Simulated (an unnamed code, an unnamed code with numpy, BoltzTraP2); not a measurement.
# Band extrema and thermoelectric coefficients of LuAlN2 (invented, alpha-NaFeO2 type)

Aim: where do the bands of LuAlN2 (invented, alpha-NaFeO2 type) have their extrema, how heavy are electrons and holes, and what Seebeck coefficient follows?

Program: the unnamed code. Level of theory: DFT PBE, scalar-relativistic, plane waves, PAW. Results are calculated unless marked as measured.

Most raw output is cut from this account.

**1. The structure**

The structure is trigonal, space group R-3m (No. 166). The conventional cell has a = 3.051 Å, b = 3.051 Å, c = 14.948 Å, α = 90.00°, β = 90.00°, γ = 120.00°. Al has 6 N at 2.16 Å nearest. Nearest to Lu lie 6 N at 2.16 Å. Nearest to N lie 3 Al at 2.16 Å and 3 Lu at 2.16 Å. Farther neighbours and most contacts between anions are not listed.

Structure file:

```
Al Lu N
1.0
     1.52558    0.88080    4.98253
    -1.52558    0.88080    4.98253
     0.00000   -1.76159    4.98253
Al Lu N
1 1 2
Cartesian
  1.5256 0.8808 4.9825
  0.0000 0.0000 7.4738
  0.0000 0.0000 3.7369
  0.0000 0.0000 11.2107
```

**2. A first look on a coarse mesh**

A cheap first run: it tells metal from semiconductor and sets the mesh and the occupations of what follows.

input.yaml

```yaml
crystal:
  lattice:
    - [1.525583, 0.880796, 4.982533]
    - [-1.525583, 0.880796, 4.982533]
    - [0.0, -1.761591, 4.982533]
  atoms:
    - { symbol: Al, position: [1.0, 0.0, 0.0] }
    - { symbol: Lu, position: [0.5, 0.5, 0.5] }
    - { symbol: "N", position: [0.25, 0.25, 0.25] }
    - { symbol: "N", position: [0.75, 0.75, 0.75] }
kpoints:
  mp_grid: { grid: [9, 9, 9] }
hamiltonian:
  xc: pbe
scf:
  occupations: { method: gaussian, width: 0.1 }
output:
  forces: true
  stress: true
  eigenvalues: true
```

On the command line:

```
> dft run input.yaml --threads 2 --pin off --max-ram 5120MiB --backend cpu --events-out ev --progress --plain --runs-dir out
```

Run time: 1.2 s. Hardware: 2 threads of AMD EPYC 9R45, shared host; peak memory 0.41 GiB.

Numbers from this step:

| Item | Value |
| --- | --- |
| free energy | -16042.2135 eV |
| pressure | 30.75 GPa |
| energy per atom | -4010.5534 eV |
| volume per atom | 10.04 Å³ |
| VBM k | 0, 0, 0 |
| CBM k | 0.1111, -0.4444, -0.4444 |
| gap on the ground-state mesh | 1.105 eV |
| direct gap on the ground-state mesh | 2.318 eV |

Force by atom:

```tsv
atom	x (eV/Å)	y (eV/Å)	z (eV/Å)	size
Al1	0.00	0.00	0.00	0.00
Lu2	0.00	0.00	0.00	0.00
N3	0.00	0.00	4.01	4.01
N4	0.00	0.00	-4.01	4.01
```

The cell starts compressed (30.8 GPa), and the mesh shows a gap of 1.11 eV.

**3. Rough relaxation**

The start is far from rest, so a rough relaxation on the coarse mesh comes first.

Changes to input.yaml since step 2:

```diff
@@ -20 +20,6 @@
   eigenvalues: true
+relax:
+  adjacent_minimum: "off"
+  f_tol: 0.05
+  max_steps: 80
+  cell: { stress_tol: 0.5 }
```

Run time: 8.4 s. Hardware: 2 threads; peak memory 0.43 GiB.

The steps of the relaxation:

```tsv
step	energy less that of the first step (eV)	largest force component (eV/Å)	pressure (GPa)	volume (Å³)
1	0.0000	4.0089	30.75	40.17
2	-0.8210	0.0497	-0.32	44.07
3	-0.8467	0.2005	-1.97	44.37
4	-0.8659	0.0204	-0.43	44.09
5	-0.8663	0.0028	-0.08	44.02
6*	-0.8857	0.0031	0.43	44.02
```

Relaxation steps marked * repeat the geometry before them on a plane-wave basis chosen anew for their cell, so energy and pressure can jump there.

Forces are held to the 12 operations that the run works with; a distortion that breaks them can't arise in this run.

```tsv
conventional cell, symmetrised	before	after	change
a (Å)	3.051	3.162	+3.6 %
b (Å)	3.051	3.162	+3.6 %
c (Å)	14.948	15.254	+2.0 %
volume (Å³/atom)	10.04	11.00	+9.6 %
```

The atoms that moved most (Å, as changes of fractional coordinates times the final cell):

```tsv
atom	dx	dy	dz	length
N3	0.000	0.000	0.145	0.145
N4	0.000	0.000	-0.145	0.145
```

Final coordinates:

```
Al Lu N
1.0
     1.58082    0.91269    5.08463
    -1.58082    0.91269    5.08463
     0.00000   -1.82538    5.08463
Al Lu N
1 1 2
Cartesian
  1.5808 0.9127 5.0846
  0.0000 0.0000 7.6269
  0.0000 0.0000 3.9582
  0.0000 0.0000 11.2957
```

Numbers from this step:

| Item | Value |
| --- | --- |
| free energy | -16043.0992 eV |
| pressure | 0.4349 GPa |
| energy per atom | -4010.7748 eV |
| volume per atom | 11.00 Å³ |
| gap on the ground-state mesh | 0.7580 eV |
| direct gap on the ground-state mesh | 2.227 eV |

The relaxation ends with a largest force component of 0.0031 eV/Å and a pressure of 0.43 GPa.

**4. Relaxing the structure**

Gaps and masses hang on the geometry, which is therefore relaxed at this level first.

input.yaml

```yaml
crystal:
  lattice:
    - [1.5808233149, 0.9126889365, 5.0846264749]
    - [-1.5808233149, 0.9126889365, 5.0846264749]
    - [0.0, -1.8253773627, 5.0846265665]
  atoms:
    - { symbol: Al, position: [1.0, 0.0, 0.0] }
    - { symbol: Lu, position: [0.5, 0.5, 0.5] }
    - { symbol: "N", position: [0.2594897346, 0.2594897346, 0.2594897346] }
    - { symbol: "N", position: [0.7405102654, 0.7405102654, 0.7405102654] }
kpoints:
  mp_grid: { grid: [12, 12, 12] }
hamiltonian:
  xc: pbe
scf:
  occupations: { method: gaussian, width: 0.02 }
output:
  forces: true
  stress: true
  eigenvalues: true
relax:
  adjacent_minimum: "off"
  f_tol: 0.005
  max_steps: 80
  cell: { stress_tol: 0.05 }
```

Wall time 13 s (2 threads); peak memory 0.52 GiB; 26 s of CPU time.

Little changed from the start: no atom moved by 0.005 Å and no cell edge by 0.1 %.

Numbers from this step:

```yaml
free_energy: -16043.0995 eV
pressure: 0.01682 GPa
energy_per_atom: -4010.7749 eV
volume_per_atom: 11.03 Å³
cbm_k: 0, -0.5, -0.5
gap_on_the_ground_state_mesh: 0.6910 eV
direct_gap_on_the_ground_state_mesh: 2.208 eV
```

**5. Tight relaxation**

The runs that follow take small differences, which need a base closer to rest than an ordinary relaxation gives.

input.yaml

```yaml
crystal:
  lattice:
    - [1.5821895508, 0.9134777332, 5.0866159749]
    - [-1.5821895508, 0.9134777332, 5.0866159749]
    - [0.0, -1.826954956, 5.0866160665]
  atoms:
    - { symbol: Al, position: [1.0, 0.0, 0.0] }
    - { symbol: Lu, position: [0.5, 0.5, 0.5] }
    - { symbol: "N", position: [0.2594544134, 0.2594544134, 0.2594544134] }
    - { symbol: "N", position: [0.7405455866, 0.7405455866, 0.7405455866] }
kpoints:
  mp_grid: { grid: [12, 12, 12] }
hamiltonian:
  xc: pbe
scf:
  occupations: { method: fixed }
output:
  forces: true
  stress: true
  eigenvalues: true
relax:
  adjacent_minimum: "off"
  f_tol: 0.001
  max_steps: 60
  cell: { stress_tol: 0.01 }
```

It took 8.3 s on 2 threads; peak memory 0.51 GiB.

Little changed from the start: no atom moved by 0.005 Å and no cell edge by 0.1 %.

This step gave:

```yaml
pressure: -0.003515 GPa
direct_gap_on_the_ground_state_mesh: 2.209 eV
```

**6. Band mesh and path**

A mesh of 18×18×18 points at fixed density shows where the extrema lie and feeds the interpolation.

input.yaml

```yaml
crystal:
  lattice:
    - [1.582237731, 0.91350555, 5.0867876139]
    - [-1.582237731, 0.91350555, 5.0867876139]
    - [0.0, -1.8270105897, 5.0867877055]
  atoms:
    - { symbol: Al, position: [1.0, 0.0, 0.0] }
    - { symbol: Lu, position: [0.5, 0.5, 0.5] }
    - { symbol: "N", position: [0.2594583933, 0.2594583933, 0.2594583933] }
    - { symbol: "N", position: [0.7405416067, 0.7405416067, 0.7405416067] }
kpoints:
  mp_grid: { grid: [12, 12, 12] }
  band_path:
    path:
      - [[0.0, 0.0, 0.0], [0.5, 0.5, 0.5], [0.81183307, 0.18816693, 0.5]]
      - [[0.5, -0.18816693, 0.18816693], [0.5, 0.0, 0.0], [0.0, 0.0, 0.0], [0.34408346, -0.34408346, 0.0]]
      - [[0.65591654, 0.0, 0.34408346], [0.5, 0.0, 0.5], [0.0, 0.0, 0.0]]
    npoints: 8
hamiltonian:
  xc: pbe
scf:
  occupations: { method: gaussian, width: 0.01 }
  n_extra_bands: 10
output:
  eigenvalues: true
  boltztrap: { nscf_kmesh: [18, 18, 18] }
checkpoint:
  read: start.run
  write: ck
  compress: false
  write_wavefunctions: false
  write_every: 100000
```

Wall time 7.5 s (2 threads); peak memory 0.59 GiB.

Electronic bands along the path, in eV, zero at the Fermi level of the run; v1 is the highest filled band, c1 the lowest empty one:

```tsv
point	v4	v3	v2	v1	c1	c2	c3	c4
Γ	-2.85	-0.85	-0.85	-0.34	2.38	3.94	3.96	3.96
halfway	-2.69	-1.64	-1.07	-1.07	3.09	3.57	4.15	4.15
T	-2.47	-2.47	-1.34	-1.34	2.72	4.31	4.31	4.60
halfway	-3.11	-2.65	-2.03	-1.41	2.73	2.96	5.14	5.93
H2	-3.71	-3.65	-2.13	-1.77	3.43	4.31	6.12	6.17
jump to H0	-3.71	-3.65	-2.13	-1.77	3.43	4.31	6.12	6.17
halfway	-3.69	-3.55	-2.45	-1.94	3.18	5.19	5.83	6.50
L	-3.72	-3.71	-1.78	-1.32	1.93	5.36	6.84	7.70
halfway	-3.22	-3.06	-1.66	-1.32	2.57	4.03	5.58	5.76
Γ	-2.85	-0.85	-0.85	-0.34	2.38	3.94	3.96	3.96
halfway	-3.62	-2.58	-2.38	-1.97	3.47	3.76	5.08	6.57
S0	-3.74	-3.65	-2.32	-1.76	3.50	4.65	5.59	6.28
jump to S2	-3.74	-3.65	-2.32	-1.76	3.50	4.65	5.59	6.28
halfway	-3.47	-3.39	-2.37	-1.46	1.46	5.32	5.35	7.07
F	-2.74	-2.71	-2.45	-1.86	0.35	4.50	5.67	7.61
halfway	-3.44	-2.92	-1.55	-1.44	2.55	3.80	5.51	6.11
Γ	-2.85	-0.85	-0.85	-0.34	2.38	3.94	3.96	3.96
```

On this path the gap is indirect, 0.69 eV, with the valence top at Γ and the conduction bottom at F. The least direct gap is 2.21 eV.

**7. Effective masses**

Central differences along 13 directions give the curvature at each extremum. Two step lengths are used, which the caption names.

input.yaml, the sections that differ from step 6:

```yaml
kpoints:
  mp_grid: { grid: [12, 12, 12] }
output:
  eigenvalues: true
  eigenstates:
    kpoints:
      - [0.0, -0.5, -0.5]
      - [0.002014568, -0.502014568, -0.5]
      - [0.001163111, -0.498836889, -0.502326222]
      - [0.006476699, -0.493523301, -0.493523301]
      - [0.002246958, -0.50060207, -0.501644887]
      - [0.00060207, -0.502246958, -0.498355113]
      - [0.006004232, -0.496844797, -0.495420282]
      - [-0.003155203, -0.506004232, -0.504579718]
      [... 98 more points cut here ...]
# crystal, hamiltonian, scf, checkpoint: as in step 6
```

Run time: 3.4 s. Hardware: 2 threads; peak memory 0.5 GiB.

This step gave:

* gap: 0.691 eV
* least direct gap at the extrema: 2.208 eV

Principal masses from central differences at 0.008 and 0.03 1/Å; none where several bands meet, where no mass tensor could be fitted or where the gap at the point is too small for a parabola. Band extrema:

```tsv
band	point	k1	k2	k3	valleys in the zone	degeneracy	E - E_VBM (eV)	direct gap there (eV)	m1 (m_e)	m2 (m_e)	m3 (m_e)	DOS mass of one valley (m_e)	conductivity mass (m_e)	non-parabolicity (1/eV)
conduction	F	0	-0.5	-0.5	3	1	0.691	2.208	0.194	0.238	1.22	0.383	0.295	-
valence	Γ	0	0	0	1	1	0	2.731	0.19	0.858	0.86	0.519	0.395	-
```

Cartesian directions of the cell. Directional masses, by row:

```tsv
band	point	branch from the edge	offset from the edge (eV)	m along 100 (m_e)	m along 010 (m_e)	m along 001 (m_e)	m along 110 (m_e)	m along 101 (m_e)	m along 011 (m_e)	m along 111 (m_e)
conduction	F	1	0	0.36	0.269	0.273	0.412	0.693	0.375	1.03
valence	Γ	1	0	0.857	0.855	0.189	0.856	0.311	0.311	0.395
```

The band alignment (eV, zero at the valence-band maximum):

```tsv
	energy (eV)
conduction F	0.69
valence Γ	0.00
```

The refined gap is 0.691 eV, within a few meV of the value on the ground-state mesh. Spin–orbit coupling is left out, and with these heavy atoms it can move the edges and change the masses.

**8. Boltzmann transport at constant relaxation time**

Boltzmann transport with one relaxation time: doping only moves the chemical potential, and τ drops out of the Seebeck and Hall coefficients.

This step: DFT PBE, scalar-relativistic, plane waves, PAW (unnamed code with numpy post-processing).

This step gave:

```
hole density-of-states mass at 300 K     : 0.544 m_e, all valleys
electron density-of-states mass at 300 K : 0.81 m_e, all valleys; rough where light
gap used                                 : 0.691 eV
```

Rigid bands, constant relaxation time; rows that the mesh does not resolve are left out; y agrees with x. Transport, by row, the first 40 of 48 rows:

```tsv
T (K)	doping (cm^-3, + holes)	mu - E_VBM (eV)	S x (uV/K)	S z (uV/K)	sigma/tau x (1/(Ω m s))	sigma/tau z (1/(Ω m s))	kappa_e/tau x (W/(m K s))	kappa_e/tau z (W/(m K s))	S² sigma/tau x (W/(m K² s))	S² sigma/tau z (W/(m K² s))	R_H, B along z (cm³/C)	Lorenz number (1e-8 V²/K²)	conductivity mass (m_e)	minority/majority carriers	mean S with tau ~ 1/DOS (uV/K)
300	-1.00e21	1.103	-25.8	-24.2	7.44e19	7.64e19	5.37e14	5.51e14	4.97e10	4.47e10	-0.00567	2.41	0.376	3.00e-21	-12.7
300	-3.00e20	0.8829	-54.4	-53	2.47e19	2.65e19	1.71e14	1.83e14	7.29e10	7.45e10	-0.019	2.31	0.335	4.90e-17	-32.3
300	-1.00e20	0.7803	-103.6	-102.5	8.63e18	9.42e18	5.52e13	5.98e13	9.26e10	9.89e10	-0.0569	2.13	0.317	7.80e-15	-71.7
300	-3.00e19	0.7182	-183.6	-182.7	2.65e18	2.91e18	1.55e13	1.69e13	8.92e10	9.70e10	-0.189	1.95	0.309	2.90e-13	-143.4
300	-1.00e19	0.6803	-270.2	-269.4	8.89e17	9.78e17	5.02e12	5.47e12	6.49e10	7.10e10	-0.566	1.88	0.307	3.80e-12	-225.9
300	-3.00e18	0.6458	-371	-370.3	2.67e17	2.94e17	1.49e12	1.62e12	3.68e10	4.03e10	-1.89	1.85	0.306	4.80e-11	-324.9
300	-1.00e18	0.6164	-464.7	-464.1	8.92e16	9.82e16	4.94e11	5.37e11	1.93e10	2.11e10	-5.65	1.84	0.306	4.40e-10	-418.1
300	-1.00e17	0.5564	-662.8	-662.1	8.92e15	9.82e15	4.93e10	5.36e10	3.92e9	4.31e9	-56.5	1.83	0.306	4.50e-8	-615.9
300	1.00e17	0.1191	619	606.2	3.08e15	1.24e16	1.81e10	6.41e10	1.18e9	4.54e9	62.8	1.81	0.457	4.50e-8	555.3
300	1.00e18	0.0588	421.5	408.5	3.08e16	1.23e17	1.82e11	6.42e11	5.47e9	2.05e10	6.28	1.81	0.458	4.40e-10	358.2
300	3.00e18	0.0287	328.7	315.6	9.23e16	3.67e17	5.47e11	1.93e12	9.97e9	3.66e10	2.09	1.83	0.46	4.60e-11	266.4
300	1.00e19	-0.0082	231.2	217.7	3.06e17	1.20e18	1.85e12	6.47e12	1.64e10	5.67e10	0.628	1.87	0.467	3.30e-12	171.9
300	3.00e19	-0.052	151.5	137	9.12e17	3.40e18	5.77e12	1.95e13	2.09e10	6.39e10	0.21	1.98	0.485	2.00e-13	98.5
300	1.00e20	-0.1291	84.5	68.5	3.00e18	9.74e18	2.05e13	6.25e13	2.14e10	4.57e10	0.0632	2.19	0.538	3.10e-15	40
300	3.00e20	-0.2522	50.7	32.8	8.73e18	2.16e19	6.35e13	1.51e14	2.24e10	2.32e10	0.0208	2.37	0.649	8.70e-18	14.9
300	1.00e21	-0.478	34.7	13.8	2.87e19	4.12e19	2.24e14	3.04e14	3.45e10	7.86e9	0.00601	2.54	0.858	4.20e-22	-16.2
600	-1.00e21	1.097	-51.7	-48.1	7.38e19	7.55e19	1.03e15	1.04e15	1.97e11	1.75e11	-0.00568	2.32	0.379	1.90e-11	-26.5
600	-3.00e20	0.8713	-102.5	-99.9	2.42e19	2.59e19	3.10e14	3.26e14	2.55e11	2.58e11	-0.019	2.12	0.341	5.00e-9	-66.8
600	-1.00e20	0.7563	-173.3	-171.1	8.40e18	9.09e18	9.92e13	1.05e14	2.52e11	2.66e11	-0.057	1.96	0.327	1.40e-7	-130.6
600	-3.00e19	0.6716	-267	-265	2.56e18	2.78e18	2.89e13	3.08e13	1.83e11	1.95e11	-0.19	1.87	0.321	2.40e-6	-220.3
600	-1.00e19	0.6082	-358.6	-356.6	8.58e17	9.34e17	9.52e12	1.02e13	1.10e11	1.19e11	-0.569	1.84	0.319	2.40e-5	-310.4
600	-3.00e18	0.5436	-461.1	-458.8	2.58e17	2.81e17	2.88e12	3.16e12	5.48e10	5.91e10	-1.9	1.87	0.319	2.80e-4	-412.1
600	-1.00e18	0.4862	-554	-549.1	8.62e16	9.41e16	1.07e12	1.40e12	2.65e10	2.84e10	-5.66	2.21	0.318	0.0026	-502.6
600	-1.00e17	0.3768	-644.8	-480.4	1.11e16	1.36e16	1.04e12	2.86e12	4.60e9	3.13e9	-40.6	23.1	-	0.18	-460.4
600	1.00e17	0.2868	173.9	464.8	5.49e15	1.46e16	1.92e12	2.67e12	1.66e8	3.15e9	-6.72	42.5	-	0.18	418.6
600	1.00e18	0.1771	512.1	493.5	3.04e16	1.04e17	7.12e11	1.35e12	7.98e9	2.54e10	6.06	2.81	0.514	0.0025	444.8
600	3.00e18	0.1194	428.5	402.8	9.05e16	3.10e17	1.24e12	3.11e12	1.66e10	5.03e10	2.09	1.9	0.517	2.80e-4	354.4
600	1.00e19	0.0535	328.3	301.4	3.01e17	1.02e18	3.83e12	1.00e13	3.24e10	9.25e10	0.629	1.82	0.522	2.30e-5	254
600	3.00e19	-0.0136	239.9	212.2	8.99e17	2.94e18	1.16e13	2.98e13	5.18e10	1.33e11	0.21	1.86	0.535	2.10e-6	167.1
600	1.00e20	-0.1083	155	125.1	2.96e18	8.74e18	4.04e13	9.66e13	7.13e10	1.37e11	0.0628	2.01	0.576	1.00e-7	85.1
600	3.00e20	-0.2393	99.8	66.1	8.76e18	2.04e19	1.29e14	2.55e14	8.71e10	8.89e10	0.0206	2.26	0.67	2.70e-9	34
600	1.00e21	-0.459	74.4	35.3	2.88e19	4.02e19	4.68e14	6.10e14	1.59e11	4.99e10	0.00631	2.64	0.865	1.20e-11	-10.9
900	-1.00e21	1.087	-76.2	-70.9	7.31e19	7.41e19	1.47e15	1.45e15	4.24e11	3.73e11	-0.00568	2.22	0.384	5.10e-8	-41.5
900	-3.00e20	0.8505	-141.6	-137.6	2.37e19	2.51e19	4.34e14	4.44e14	4.76e11	4.75e11	-0.019	2.01	0.35	3.60e-6	-98.1
900	-1.00e20	0.7171	-221.3	-217.7	8.16e18	8.73e18	1.41e14	1.46e14	4.00e11	4.14e11	-0.0571	1.89	0.337	6.00e-5	-173.1
900	-3.00e19	0.6059	-318.8	-314.8	2.48e18	2.67e18	4.25e13	4.58e13	2.52e11	2.64e11	-0.19	1.91	0.333	8.40e-4	-267.9
900	-1.00e19	0.516	-408	-399	8.38e17	9.06e17	1.71e13	2.32e13	1.40e11	1.44e11	-0.562	2.47	0.33	0.008	-352.4
900	-3.00e18	0.4265	-475	-421.4	2.78e17	3.13e17	1.45e13	3.06e13	6.27e10	5.56e10	-1.64	7.63	-	0.078	-384.5
900	-1.00e18	0.3681	-436.4	-269.5	1.44e17	1.85e17	2.16e13	4.65e13	2.75e10	1.34e10	-2.77	21	-	0.35	-259.2
900	-1.00e17	0.3316	-317	-62.1	1.06e17	1.62e17	2.79e13	5.23e13	1.06e10	6.24e8	-2.96	32.2	-	0.9	-77.1
```

Mean of the diagonal. Seebeck coefficient against p-type doping:

```tsv
p-type doping (cm^-3)	300 K (μV/K)	600 K (μV/K)	900 K (μV/K)
1.0e17	615	271	-186
1.0e18	417	506	36
3.0e18	324	420	303
1.0e19	227	319	361
3.0e19	147	231	290
1.0e20	79.1	145	200
3.0e20	44.7	88.5	134
1.0e21	27.7	61.3	96.2
```

The density of states has structure finer than the step of the table below, so its rows give means over 0.2 eV, whole bins alone (the curve runs from -1.5 to 2.18 eV). Peaks (eV: height): -1.12: 4.09.

The density of states by energy, zero at the valence-band maximum; means over each step:

```tsv
energy (eV)	density of states (states/eV/cell)
-1.4	3.13
-1.2	3.51
-1.0	2.09
-0.8	0.791
-0.6	0.441
-0.4	0.146
-0.2	0.0746
0.0	0.0136
0.2	0
0.4	0
0.6	9.0e-4
0.8	0.0730
1.0	0.143
1.2	0.205
1.4	0.269
1.6	0.336
1.8	0.416
2.0	0.513
```

The hot, lightly doped rows show conduction by both carriers. Its onset is set by the gap, which a semilocal level does not get right.

Settings: bands on 18×18×18 points, 3246 star functions (5 a point), sums on 120×120×120; no shift of the gap.

The thermal density-of-states mass of electrons, 0.81 mₑ, agrees with 0.80 mₑ from the curvature and the valley count.

(Part 1 of 2 ends here.)

[Launcher and loader lines and one remark on files are left out of these logs.]

[Logs are printed without paths, hosts, clocks, repeated set-up lines and the standing remarks that a program may print on its own settings, such as how far it seeks lower states.]

[Hosts, paths, dates, database ids (printed as entryN), source tags and the programs' standing remarks are cut or masked in the printed files.]
